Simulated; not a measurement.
Records of electronic-structure calculations.

```
V wire along [100], 9 atoms a period: bands along the axis
1.0
    12.78000    0.00000    0.00000
     0.00000   12.78000    0.00000
     0.00000    0.00000    2.86090
V
9
Direct
  0.27947 0.50000 0.00000
  0.50000 0.27947 0.00000
  0.50000 0.50000 0.00000
  0.50000 0.72053 0.00000
  0.72053 0.50000 0.00000
  0.38558 0.38558 0.50000
  0.38558 0.61442 0.50000
  0.61442 0.38558 0.50000
  0.61442 0.61442 0.50000
# method: DFT PBE, plane waves, PAW; relaxation of a wire's period; PAW set soft_1 (and 1 further level or step)
# program: unnamed code
# settings of one run: cutoff 420 eV, 1×1×27 k-mesh, Fermi-Dirac occupations, smearing width 0.05 eV, PAW set soft 1
# cost: 2 runs, 88 s in all on 4 threads of Arm Neoverse V2, shared host (the runs of this entry)
# notes: This run has no spin polarisation, although V can carry a moment. Values taken over the cell’s volume include its vacuum.
# cell length, PBE: 2.861 Å
# ballistic conductance by band crossings, a lower bound, PBE: 16 G₀
```

[Logs are printed without paths, hosts, clocks, repeated set-up lines and the standing remarks that a program may print on its own settings, such as how far it seeks lower states.]

[Hosts, paths, dates, database ids (printed as entryN), source tags and the programs' standing remarks are cut or masked in the printed files.]
